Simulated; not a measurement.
# MgSnO3 in I4/mcm, a phase reached by a soft mode: a soft mode frozen in

Which phase does MgSnO3 in I4/mcm, a phase reached by a soft mode fall into along its unstable mode, and how much energy does it gain?

Program: an electronic-structure code. Level of theory: DFT PBEsol, scalar-relativistic, plane waves, PAW; PAW set soft_1. Results are calculated unless marked as measured.

The structure was built from a prototype and need not be the compound's stable phase.

## Step 1: The starting structure

It takes space group I4/mcm (No. 140, tetragonal). The conventional cell has a = 5.494 Å, b = 5.494 Å, c = 7.842 Å, α = 90.00°, β = 90.00°, γ = 90.00°. Nearest to Mg lie 4 O at 2.32 Å. Nearest to Sn lie 6 O at 1.96 to 2.06 Å. Nearest to O lie 2 Sn at 2.06 Å and 2 Mg at 2.32 Å. O has 2 Sn at 1.96 Å nearest. Farther neighbours and most contacts between anions are not listed.

As a file:

```cif
data_structure
_symmetry_space_group_name_H-M 'P 1'
_symmetry_Int_Tables_number 1
_cell_length_a 5.5195
_cell_length_b 5.5195
_cell_length_c 5.5195
_cell_angle_alpha 120.304
_cell_angle_beta 120.304
_cell_angle_gamma 89.474
_cell_volume 118.35
loop_
_atom_site_label
_atom_site_type_symbol
_atom_site_fract_x
_atom_site_fract_y
_atom_site_fract_z
_atom_site_occupancy
Mg1 Mg 0.75000 0.25000 0.50000 1
Mg2 Mg 0.25000 0.75000 0.50000 1
Sn3 Sn 0.00000 0.00000 0.00000 1
Sn4 Sn 0.50000 0.50000 0.00000 1
O5 O 0.66035 0.16035 0.82071 1
O6 O 0.33965 0.83965 0.17929 1
O7 O 0.75000 0.75000 0.00000 1
O8 O 0.25000 0.25000 0.00000 1
O9 O 0.16035 0.33965 0.50000 1
O10 O 0.83965 0.66035 0.50000 1
```

## Step 2: Modes at Γ

This phase was reached earlier by freezing in an unstable mode of a structure of higher symmetry and relaxing. Its zone-centre modes can show that it is still unstable.

Contents of input.yaml:

```yaml
crystal:
  lattice:
    - [-2.7470698359, 2.7470698359, 3.920773283]
    - [2.7470698359, -2.7470698359, 3.920773283]
    - [2.7470698359, 2.7470698359, -3.920773283]
  atoms:
    - { symbol: Mg, position: [0.75, 0.25, 0.5] }
    - { symbol: Mg, position: [0.25, 0.75, 0.5] }
    - { symbol: Sn, position: [0.0, 0.0, 0.0] }
    - { symbol: Sn, position: [0.5, 0.5, 0.0] }
    - { symbol: O, position: [0.6603542561, 0.1603542561, 0.8207085122] }
    - { symbol: O, position: [0.3396457439, 0.8396457439, 0.1792914878] }
    - { symbol: O, position: [0.75, 0.75, 0.0] }
    - { symbol: O, position: [0.25, 0.25, 0.0] }
    - { symbol: O, position: [0.1603542561, 0.3396457439, 0.5] }
    - { symbol: O, position: [0.8396457439, 0.6603542561, 0.5] }
kpoints:
  mp_grid: { grid: [6, 6, 6] }
hamiltonian:
  xc: pbesol
  pseudopotentials: { kind: paw, paw: { folder: soft_1 }, xc_functional: pbe }
scf:
  occupations: { method: fixed }
output:
  eigenvalues: true
phonons:
  method: dfpt
  dielectric: true
  rigid_motions: translations
```

Command:

```sh
> dft run input.yaml --threads 8 --pin off --max-ram 16384MiB --backend cpu --events-out ev --progress --plain --runs-dir out
```

Numbers of over 12 decimals in the logs are rounded to 6 here.

What it wrote:

```text
Engine: dft, aarch64-unknown-linux-gnu
Pseudopotentials: kind: paw
Pseudopotential: Mg, paw, valence charge 10, recommended cutoff 420 eV (normal), soft_1/Mg.paw
Pseudopotential: Sn, paw, valence charge 14, recommended cutoff 420 eV (normal), soft_1/Sn.paw
Pseudopotential: O, paw, valence charge 6, recommended cutoff 420 eV (normal), soft_1/O.paw
Functional definition: PBEsol
  exchange = pbesol_x
  correlation = pbesol_c
Crystal: 10 atoms, lattice volume = 118.351 Å³
Basis set: ecut = 420 eV, 2285 PW (Γ), exchange–correlation on 80×80×80 points (8 copies of the dense FFT grid, shifted against one another)
Bands: 52, of which v1, the nominal top of the filled ones, is band 42 counted from 1 (41 counted from 0)
Symmetry: 16 space group operations
k-points: 112 of 216 (irreducible under 1 space group operation, time reversal used)
Non-local potential: Mg, projectors of the file, l = 0: 3, l = 1: 2, l = 2: 1
Non-local potential: Sn, projectors of the file, l = 0: 2, l = 1: 2, l = 2: 2, l = 3: 1
Non-local potential: O, projectors of the file, l = 0: 2, l = 1: 2, l = 2: 1
PAW form: soft (Blöchl's): semilocal exchange-correlation on the pseudo side does not see the compensation charge
PAW frozen core: Mg, regenerated for the run's functional, and the local potential with it (the file was generated under x = pbe(κ = 0.804, μ = 0.219515), c = pbe(β = 0.066725))
PAW frozen core: Sn, regenerated for the run's functional, and the local potential with it (the file was generated under x = pbe(κ = 0.804, μ = 0.219515), c = pbe(β = 0.066725))
PAW frozen core: O, regenerated for the run's functional, and the local potential with it (the file was generated under x = pbe(κ = 0.804, μ = 0.219515), c = pbe(β = 0.066725))
PAW one-centre angular grid: Mg, 110 points (default); XC on 64 Gauss nodes
PAW one-centre angular grid: Sn, 590 points (default); XC on 64 Gauss nodes
PAW one-centre angular grid: O, 110 points (default); XC on 64 Gauss nodes
Initial density: superposition of atomic densities (chi_scale 0.1, normalization cell, long waves kept (reshape's long-wave potential 0.01 eV rms))
Initial wavefunctions: pseudopotential atomic-orbital guess
Functional: x = pbesol(κ = 0.804, μ = 0.123457), c = pbesol(β = 0.046)
SCF iter   1: F=—  HF=-19092.254314 eV  |F-HF|=—  |Δ(HF+E_count)|=         —  Δρ=6.68e-2  dr2=3.64e0  ethr=3.10e-3  ⟨swp⟩=4.0  Hψ=22034  notcnv=0  defer=828
preconditioner: auto → Resta (q_TF=auto, 2.577 Å⁻¹)  ε∞=3.5  [insulator: Δε(μ)=1.829 eV  Ē_g=17.841 eV  n_scr=26 (ndim 8)  ℏωp=28.1 eV  f_vac=0.000  ε∞_Penn≈3.5]
SCF iter   2: F=—  HF=-19091.700421 eV  |F-HF|=—  |Δ(HF+E_count)|=   5.54e-1  Δρ=3.48e-2  dr2=8.32e-1  ethr=3.10e-3  ⟨swp⟩=3.0  Hψ=11660  notcnv=0  defer=714
SCF iter   3: F=—  HF=-19091.678647 eV  |F-HF|=—  |Δ(HF+E_count)|=   2.18e-2  Δρ=1.03e-2  dr2=1.31e-1  ethr=9.91e-4  ⟨swp⟩=2.1  Hψ=10160  notcnv=0  defer=745
SCF iter   4: F=—  HF=-19091.670483 eV  |F-HF|=—  |Δ(HF+E_count)|=   8.16e-3  Δρ=2.56e-3  dr2=6.13e-3  ethr=1.56e-4  ⟨swp⟩=2.0  Hψ=8111  notcnv=0  defer=895
SCF iter   5: F=—  HF=-19091.673256 eV  |F-HF|=—  |Δ(HF+E_count)|=   2.77e-3  Δρ=1.23e-3  dr2=1.56e-3  ethr=7.29e-6  ⟨swp⟩=2.0  Hψ=7905  notcnv=0  defer=896
SCF iter   6: F=—  HF=-19091.673531 eV  |F-HF|=—  |Δ(HF+E_count)|=   2.75e-4  Δρ=7.96e-4  dr2=6.59e-4  ethr=1.86e-6  ⟨swp⟩=2.0  Hψ=8436  notcnv=0  defer=896
SCF iter   7: F=—  HF=-19091.673494 eV  |F-HF|=—  |Δ(HF+E_count)|=   3.69e-5  Δρ=2.50e-4  dr2=7.09e-5  ethr=7.85e-7  ⟨swp⟩=2.0  Hψ=6789  notcnv=0  defer=807
SCF iter   8: F=—  HF=-19091.673494 eV  |F-HF|=—  |Δ(HF+E_count)|=   3.26e-9  Δρ=5.25e-5  dr2=2.69e-6  ethr=8.44e-8  ⟨swp⟩=2.0  Hψ=7097  notcnv=0  defer=416
SCF iter   9: F=—  HF=-19091.673494 eV  |F-HF|=—  |Δ(HF+E_count)|=   1.75e-7  Δρ=8.05e-6  dr2=4.14e-8  ethr=3.20e-9  ⟨swp⟩=2.0  Hψ=10362  notcnv=0  defer=416
SCF iter  10: F=—  HF=-19091.673494 eV  |F-HF|=—  |Δ(HF+E_count)|=   1.67e-8  Δρ=1.37e-6  dr2=2.01e-9  ethr=4.93e-11  ⟨swp⟩=2.0  Hψ=10062  notcnv=0  defer=416
SCF iter  11: F=—  HF=-19091.673494 eV  |F-HF|=—  |Δ(HF+E_count)|=  3.53e-10  Δρ=4.59e-7  dr2=1.48e-10  ethr=2.39e-12  ⟨swp⟩=2.0  Hψ=9712  notcnv=0  defer=416
SCF iter  12: F=-19091.673494 eV  HF=-19091.673494 eV  |F-HF|=1.46e-11  |Δ(HF+E_count)|=  3.64e-11  Δρ=1.45e-7  dr2=1.86e-11  ethr=1.00e-12  ⟨swp⟩=14.8  Hψ=37082  notcnv=0
SCF 1 converged in 12 iterations: F = -19091.673494 eV  dr2 = 1.86e-11
  greatest PAW one-centre occupation: 1.000 electrons in one spin orbital (limit 2), on the Mg atom at site 1 (counted from 0), in its partial waves of l = 0
NSCF: frozen V_eff on 4 k-points
DFPT response loops at Γ: preconditioner auto → Resta (q_TF=auto, 2.577 Å⁻¹)  ε∞=6.1 (no band partly filled); β = 1.00, the filter's whole step (`scf.mixing.beta` (0.50) is not read by the response loops at its default; to damp them type it under 1.00, their step now; it binds the ground state too); Broyden in place of MSR1
── the response to a field inside a basis, on 6×6×6 k-points: an SCF that follows is theirs, and a resumed run solves both again ──
Bands: 43, of which v1, the nominal top of the filled ones, is band 42 counted from 1 (41 counted from 0)
k-points: 28 of 216
Initial density: handed on by an earlier stage of this run
Initial wavefunctions: pseudopotential atomic-orbital guess (no wavefunctions were taken with the density)
Eigensolver: Dense (28 Hₖ)
SCF iter   1: F=—  HF=-19091.255002 eV  |F-HF|=—  |Δ(HF+E_count)|=         —  Δρ=6.75e-4  dr2=1.65e-4  ethr=1.00e-1
preconditioner: auto → Resta (q_TF=auto, 2.577 Å⁻¹)  ε∞=4.8  [insulator: Δε(μ)=1.858 eV  Ē_g=14.525 eV  n_scr=26 (ndim 8)  ℏωp=28.1 eV  f_vac=0.004  ε∞_Penn≈4.8]
SCF iter   2: F=—  HF=-19091.255101 eV  |F-HF|=—  |Δ(HF+E_count)|=   9.91e-5  Δρ=3.61e-4  dr2=5.73e-5  ethr=1.96e-7
SCF iter   3: F=—  HF=-19091.255155 eV  |F-HF|=—  |Δ(HF+E_count)|=   5.39e-5  Δρ=9.22e-5  dr2=6.83e-6  ethr=6.82e-8
SCF iter   4: F=—  HF=-19091.255156 eV  |F-HF|=—  |Δ(HF+E_count)|=   8.50e-7  Δρ=4.85e-5  dr2=2.65e-6  ethr=8.13e-9
SCF iter   5: F=—  HF=-19091.255155 eV  |F-HF|=—  |Δ(HF+E_count)|=   4.95e-7  Δρ=1.41e-5  dr2=1.95e-7  ethr=3.16e-9
SCF iter   6: F=-19091.255155 eV  HF=-19091.255155 eV  |F-HF|=2.24e-8  |Δ(HF+E_count)|=   6.06e-8  Δρ=6.51e-6  dr2=4.22e-8  ethr=2.32e-10
SCF 1 converged in 6 iterations: F = -19091.255155 eV  dr2 = 4.22e-8
  greatest PAW one-centre occupation: 1.000 electrons in one spin orbital (limit 2), on the Mg atom at site 0 (counted from 0), in its partial waves of l = 0
DFPT response loops at Γ: preconditioner auto → Resta (q_TF=auto, 2.577 Å⁻¹)  ε∞=5.7 (no band partly filled); β = 1.00, the filter's whole step (`scf.mixing.beta` (0.50) is not read by the response loops at its default; to damp them type it under 1.00, their step now; it binds the ground state too); Broyden in place of MSR1
WARN: field response: ε∞ stands inside a basis, on 6×6×6 points; the force constants stand on the 6×6×6 k-mesh, whose period is 13.83 times the interband length at k = (0.0000, 0.0000, 0.0000), direct gap 1.902 eV, under 14: take them and everything formed from them as unconverged, and compare with a denser kpoints.mp_grid
SCF converged after 12 iterations
Free energy (F): -19091.673494 eV
Harris-Foulkes:  -19091.673494 eV  (|F-HF|=1.46e-11)
Internal energy: -19091.673494 eV  (E = F + TS)
E sigma→0 (E₀):  -19091.673494 eV
Fermi energy:    8.394731 eV
--- Per-component energies (eV) ---
  E_band       = -779.099221
  E_kinetic    = 1496.969894
  E_local      = -6810.907482  (includes V_loc(G=0)·N_el)
  E_nonlocal   = 1003.106967
  E_hartree    = 2658.147551
  E_xc         = -726.652343
  E_vxc        = -774.866466  (∫ρ·V_xc dr)
  E_paw        = -10125.699745  (= ΣΔE_a)
  E_vpaw       = -1009.702388  (= ΣTr[D̂ρ^β])
  E_aug_tail   = 0.005092  (compensation charges beyond the density's cutoff)
  E_ewald      = -6587.542558
  E_core_change = 0.899131  (= ΣΔE_core)
  E_smearing   = -0.000000  (= −TS)
  E_closure    = 0.000000  (closes the sum)
  Σ components = -19091.673494   (vs F -19091.673494, Δ=0.00e0)
--- Band table (eV; the first three rows and the last of 112) ---
  k-point 0: bands = [... 38 lower, 8.0930, 8.0930, 8.1027, 8.1027, 10.0044, 12.6149, 14.1483, 16.2354, ... 6 higher]
  k-point 1: bands = [... 38 lower, 7.6881, 7.8580, 8.0525, 8.3010, 10.9140, 12.8073, 14.3803, 15.8503, ... 6 higher]
  k-point 2: bands = [... 38 lower, 7.4738, 7.9604, 8.0412, 8.3854, 12.3690, 13.3110, 14.9786, 15.2318, ... 6 higher]
  k-point 111: bands = [... 38 lower, 7.2328, 7.6368, 8.1948, 8.1948, 14.1079, 14.1416, 14.2415, 15.5046, ... 6 higher]
--- Phonons (Γ-DFPT): 8 representative perturbations + reference, on 112 of 216 k-points (Σ response iterations 31) ---
  k mesh reduced under 1 symmetry operation, with k and −k counted as one. Each operation leaves every solved perturbation unchanged. A smaller set is not considered because the run solves the response to a homogeneous field
  ASR residual: 1.306e-4 → 0.000e0 eV/Å²; symmetrization residual: 5.187e-6 eV/Å²
  ASR residual per site (eV/Å²): 6.62e-5 6.62e-5 1.65e-5 1.65e-5 5.13e-5 5.13e-5 1.31e-4 1.31e-4 5.13e-5 5.13e-5
  Γ frequencies (cm⁻¹): -288.40 -288.40 -194.43 -194.43 -76.98 -76.98 -69.90 0.00 0.00 0.00 130.86 203.23 203.23 219.36 219.36 223.93 282.76 311.26 311.26 327.03 360.06 360.06 434.73 498.12 517.41 570.29 624.92 624.92 841.25 842.22
  ε∞ (high-frequency dielectric tensor):
        4.382710     0.000000     0.000000
        0.000000     4.382710    -0.000000
        0.000000    -0.000000     4.189917
  softest optical mode at Γ: -288.40 cm⁻¹; the repairs (sum rule, projections) moved no ω² at Γ by more than (2.21 cm⁻¹)²
  Born effective charges Z* (e; rows j = field, columns β = displacement):
    site 0:
         2.34238   -0.00000    0.00000
        -0.00000    2.34238   -0.00000
         0.00000   -0.00000    2.53588
    site 1:
         2.34238   -0.00000    0.00000
        -0.00000    2.34238   -0.00000
         0.00000   -0.00000    2.53588
    site 2:
         4.02111   -0.41848   -0.00000
         0.41848    4.02111   -0.00000
         0.00000    0.00000    4.05273
    site 3:
         4.02111    0.41848    0.00000
        -0.41848    4.02111    0.00000
         0.00000   -0.00000    4.05273
    site 4:
        -2.32826    0.55086   -0.00000
         0.55086   -2.32826    0.00000
        -0.00000    0.00000   -1.72598
    site 5:
        -2.32826    0.55086   -0.00000
         0.55086   -2.32826    0.00000
        -0.00000    0.00000   -1.72598
    site 6:
        -1.70696   -0.00000   -0.00000
        -0.00000   -1.70696   -0.00000
        -0.00000   -0.00000   -3.13665
    site 7:
        -1.70696   -0.00000   -0.00000
        -0.00000   -1.70696    0.00000
        -0.00000    0.00000   -3.13665
    site 8:
        -2.32826   -0.55086    0.00000
        -0.55086   -2.32826   -0.00000
         0.00000    0.00000   -1.72598
    site 9:
        -2.32826   -0.55086    0.00000
        -0.55086   -2.32826   -0.00000
        -0.00000    0.00000   -1.72598
  Z* charge neutrality: 1.348e-2 e pre-enforcement
  solved inside a basis spanned on kpoints, on 6×6×6 k-points, its susceptibility summed on 10×10×12: ε∞ is read to err by 2.6e-2, Z* by 2.7e-2 e (field_mesh: kpoints solves on kpoints); Z* is corrected for what the basis lacks
  optical modes at Γ without the LO–TO term, one row a degenerate level:
      ω (cm⁻¹)  modes    IR ((D/Å)²/amu)
       -288.40      2             0.0000
       -194.43      2            45.9656
        -76.98      2             0.0000
        -69.90      1            26.6291
        130.86      1             0.0000
        203.23      2             0.1652
        219.36      2             8.9284
[...]
optical modes at Γ + LO–TO along q̂ = [1.0000, 0.0000, 0.0000]:
      ω (cm⁻¹)  modes    IR ((D/Å)²/amu)
[...]
optical modes at Γ + LO–TO along q̂ = [0.0000, 1.0000, 0.0000]:
      ω (cm⁻¹)  modes    IR ((D/Å)²/amu)
[...]
optical modes at Γ + LO–TO along q̂ = [0.0000, 0.0000, 1.0000]:
      ω (cm⁻¹)  modes    IR ((D/Å)²/amu)
[...]
223.93      1             0.0000
        311.26      2            22.5661
        327.03      1             0.0000
        360.06      2             0.0000
        400.57      1            20.9296
        434.73      1             0.0000
        498.12      1             0.0000
        517.41      1             0.0000
        570.29      1             0.0000
        624.92      2            38.7549
        842.22      1             0.0000
        924.32      1            40.3471
```

Run time: 5.4 min. Hardware: 8 threads of Arm Neoverse V2, shared host; peak memory 2.9 GiB.

The column dr2 measures how far the density is from self-consistency, as an energy; F and HF (Harris–Foulkes) agree once it is small.

This step gave:

- gap on the k-mesh: 1.610 eV
- volume per atom: 11.84 Å³
- sum-rule residual before enforcement: 1.31e-4 eV/Å²
- miss of the charge sum rule: 0.01348 e
- estimated error of the dielectric tensor: 0.02557
- estimated error of the Born charges: 0.02737 e
- point group: 4/mmm
- highest optical mode at the zone centre (no LO-TO term): 842.2 cm⁻¹
- lowest optical zone-centre mode: -288.4 cm⁻¹
- mean high-frequency dielectric constant: 4.318
- largest Born charge (third of the trace): 4.032 e
- top of the zone-centre spectrum with the field: 924.3 cm⁻¹

Without the LO-TO term. Patterns of degenerate modes are one choice out of their space. Modes at Γ, with each element's share of the kinetic energy (negative means imaginary):

| mode | frequency (cm⁻¹) | symmetry | Mg % | Sn % | O % |
| --- | --- | --- | --- | --- | --- |
| 1 | -288.4 | Eg | 5 | 0 | 95 |
| 2 | -288.4 | Eg | 5 | 0 | 95 |
| 3 | -194.4 | Eu | 37 | 0 | 63 |
| 4 | -194.4 | Eu | 37 | 0 | 63 |
| 5 | -77.0 | Eg | 76 | 0 | 24 |
| 6 | -77.0 | Eg | 76 | 0 | 24 |
| 7 | -69.9 | A2u | 76 | 1 | 22 |
| 8 | 0.0 | acoustic | 13 | 62 | 25 |
| 9 | 0.0 | acoustic | 13 | 62 | 25 |
| 10 | 0.0 | acoustic | 13 | 62 | 25 |
| 11 | 130.9 | B2g | 99 | 0 | 1 |
| 12 | 203.2 | Eu | 46 | 28 | 26 |
| 13 | 203.2 | Eu | 46 | 28 | 26 |
| 14 | 219.4 | Eu | 3 | 62 | 36 |
| 15 | 219.4 | Eu | 3 | 62 | 36 |
| 16 | 223.9 | B1u | 0 | 0 | 100 |
| 17 | 282.8 | A2u | 11 | 29 | 60 |
| 18 | 311.3 | Eu | 1 | 43 | 56 |
| 19 | 311.3 | Eu | 1 | 43 | 56 |
| 20 | 327.0 | A1u | 0 | 100 | 0 |
| 21 | 360.1 | Eg | 19 | 0 | 81 |
| 22 | 360.1 | Eg | 19 | 0 | 81 |
| 23 | 434.7 | A1g | 0 | 0 | 100 |
| 24 | 498.1 | B1g | 0 | 0 | 100 |
| 25 | 517.4 | B2g | 1 | 0 | 99 |
| 26 | 570.3 | A2g | 0 | 0 | 100 |
| 27 | 624.9 | Eu | 0 | 5 | 95 |
| 28 | 624.9 | Eu | 0 | 5 | 95 |
| 29 | 841.2 | A2u | 0 | 8 | 92 |
| 30 | 842.2 | A2g | 0 | 0 | 100 |

Displacements in mode 2 (-288.4 cm⁻¹), the largest set to 1:
```
Mg1 -0.01 -0.23  0.00
Mg2  0.01  0.23  0.00
Sn3  0.00  0.00  0.00
Sn4  0.00  0.00  0.00
O5   0.00  0.00  0.57
O6   0.00  0.00 -0.57
O7   0.04 -1.00  0.00
O8  -0.04  1.00  0.00
O9   0.00  0.00 -0.53
O10  0.00  0.00  0.53
```

Displacements in mode 3 (-194.4 cm⁻¹), the largest set to 1:
```
Mg1  0.00 -0.62  0.00
Mg2  0.00 -0.62  0.00
Sn3 -0.02 -0.02  0.00
Sn4  0.02 -0.02  0.00
O5  -0.04  0.06  0.00
O6  -0.04  0.06  0.00
O7   0.00  1.00  0.00
O8   0.00  1.00  0.00
O9   0.04  0.06  0.00
O10  0.04  0.06  0.00
```

Before it was imposed, the acoustic sum rule was missed by 1.3e-4 eV/Å² and the charge sum rule by 0.013 e. Small misses are needed for a sound result but don't prove that mesh and cutoff are converged. The lowest optical mode is imaginary, 288.4i cm⁻¹, so the energy falls along it.

The log warns of the k mesh: “the force constants stand on the 6×6×6 k-mesh, whose period is 13.83 times the interband length at k = (0.0000, 0.0000, 0.0000), direct gap 1.902 eV, under 14: take them and everything formed from them as unconverged”.

## Step 3: The mode frozen in, largest atomic shift 0 Å

The mode followed lies at Γ with frequency 288.4i cm⁻¹ and is 2-fold degenerate, the softest among the wavevectors solved. At small amplitude the distorted cell has space group no. 12 by a symmetry search on the positions. The undistorted cell that holds it gives the zero of energy on the same k mesh.

input.yaml, as its differences from that of step 2:

```diff
@@ -22,8 +22,6 @@
 scf:
-  occupations: { method: fixed }
+  occupations: { method: gaussian, width: 0.02 }
 output:
+  forces: true
+  stress: true
   eigenvalues: true
-phonons:
-  method: dfpt
-  dielectric: true
-  rigid_motions: translations
```

What it wrote:

```text
[...]
Crystal: 10 atoms, lattice volume = 118.351 Å³
Basis set: ecut = 420 eV, 2285 PW (Γ), exchange–correlation on 80×80×80 points (8 copies of the dense FFT grid, shifted against one another)
Bands: 52, of which v1, the nominal top of the filled ones, is band 42 counted from 1 (41 counted from 0)
Symmetry: 16 space group operations
[...]
k-points: 30 of 216
[...]
k-point 0: bands = [... 38 lower, 8.0930, 8.0930, 8.1027, 8.1027, 10.0044, 12.6149, 14.1483, 16.2354, ... 5 higher]
  k-point 1: bands = [... 38 lower, 7.6881, 7.8580, 8.0525, 8.3010, 10.9140, 12.8073, 14.3803, 15.8503, ... 5 higher]
  k-point 2: bands = [... 38 lower, 7.4738, 7.9604, 8.0412, 8.3853, 12.3690, 13.3110, 14.9786, 15.2318, ... 5 higher]
  k-point 29: bands = [... 38 lower, 7.2328, 7.6368, 8.1948, 8.1948, 14.1079, 14.1416, 14.2415, 15.5046, ... 5 higher]
[key lines of the parts left out:]
SCF converged after 8 iterations
Free energy (F): -19091.673494 eV
Fermi energy:    9.199640 eV
P = ⅓ Tr σ = -0.0040 GPa (-0.040 kbar)
```

Elapsed: 12 s, on 8 threads; peak memory 0.63 GiB.

Numbers from this step:

```yaml
pressure: -0.003994 GPa
energy_from_the_undistorted_cell: 0 meV/atom
```

At this level the gap is 1.61 eV on the k-mesh of the self-consistent run, which can miss the band edges.

(Part 1 of 3 ends here.)

[Logs are printed without paths, hosts, clocks, repeated set-up lines and the standing remarks that a program may print on its own settings, such as how far it seeks lower states.]

[Hosts, paths, dates, database ids (printed as entryN), source tags and the programs' standing remarks are cut or masked in the printed files.]
